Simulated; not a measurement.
## Hf2COF MXene under Hf2NOS MXene, AA': dipole of the cell against applied field, fitted and tested on a withheld row

System: Hf2COF MXene under Hf2NOS MXene, AA', 1 F, 4 Hf, 1 C, 2 O, 1 S and 1 N in the cell. Cell as run: a = 3.223, b = 3.223, c = 30.688 Å, angles 90.0, 90.0, 120.0°, 10 atoms. From the study “Stack of Hf2COF MXene under Hf2NOS MXene, upper layer turned by 180° in a perpendicular field”.

Method: plane-wave DFT, LDA, built-in PAW; response to a field along the normal, atoms held. The program's warnings: vacuum below Fermi and xc potential rough in thin density. There is no gap over 0.03 eV, with or without the field. The first relaxation ran with spin and lost its moment, and the later runs have none; other magnetic states were not tried. Spin-orbit coupling is left out, which matters for the bands of elements this heavy.

Results; the value marked ? is withheld:

```csv
applied field (V/Å),dipole of the cell (e·Å)
-0.3,-0.2708
-0.1,-0.1375
0,-0.0708
0.1,?
0.5,0.2629
```

**Question.** Fit the rows given and predict the dipole of the cell at applied field = 0.1 V/Å.

**Law.** In a weak field the induced dipole is proportional to the field, so the points should lie on a straight line whose intercept is the permanent dipole. In symbols, p = c0 + c1 F, with dipole of the cell in e·Å.

**Fit.** Least squares on 4 rows: the means are 0.025 for F and -0.05405 for the value; the sums about the means are Sxx = 0.3475 and Sxy = 0.231845. So c1 = Sxy/Sxx = 0.66718 and c0 = -0.05405 − c1 × 0.025 = -0.070729.

```csv
applied field (V/Å),computed,fit,computed − fit
-0.3,-0.2708,-0.27088,0.00008
-0.1,-0.1375,-0.13745,-0.00005
0,-0.0708,-0.07073,-0.00007
0.5,0.2629,0.26286,0.00004
```

The slope, 0.667 e Å²/V, is the response of the cell; times 14.40 eV Å it is a polarisability volume α of 9.61 Å³. Over the cell's area of 8.998 Å², 4πα/A = 13.4 Å, which in a slab model is d (1 − 1/ε).

**Prediction.** At applied field = 0.1 V/Å the law predicts -0.00401 e·Å. The computed value is -0.0041 e·Å, 0.00009 below the prediction. The row lies between fitted rows, so this is an interpolation. The miss is 1.4 times the rms residual of the fit, 0.00006.

Measured cost of this study's runs, whether or not they are used above (LDA, Hf4CSNO2F, 10 atoms, k-mesh 18×18×1, cutoff 420 eV), all on 4 threads of Intel Xeon Platinum 8375C at 2.90GHz (Ice Lake), shared host:

| run | runs | wall time |
| --- | --- | --- |
| SCF, bands and DOS | 2 | 55 to 58 s each |
| SCF and bands | 3 | 37 to 42 s each |

[Logs are printed without paths, hosts, clocks, repeated set-up lines and the standing remarks that a program may print on its own settings, such as how far it seeks lower states.]

[Hosts, paths, dates, database ids (printed as entryN), source tags and the programs' standing remarks are cut or masked in the printed files.]

[Maps of the electrostatic potential energy from the program leave out the sawtooth potential of an applied field or a dipole correction, so their vacuum need not be flat; planar profiles and work functions include it.]
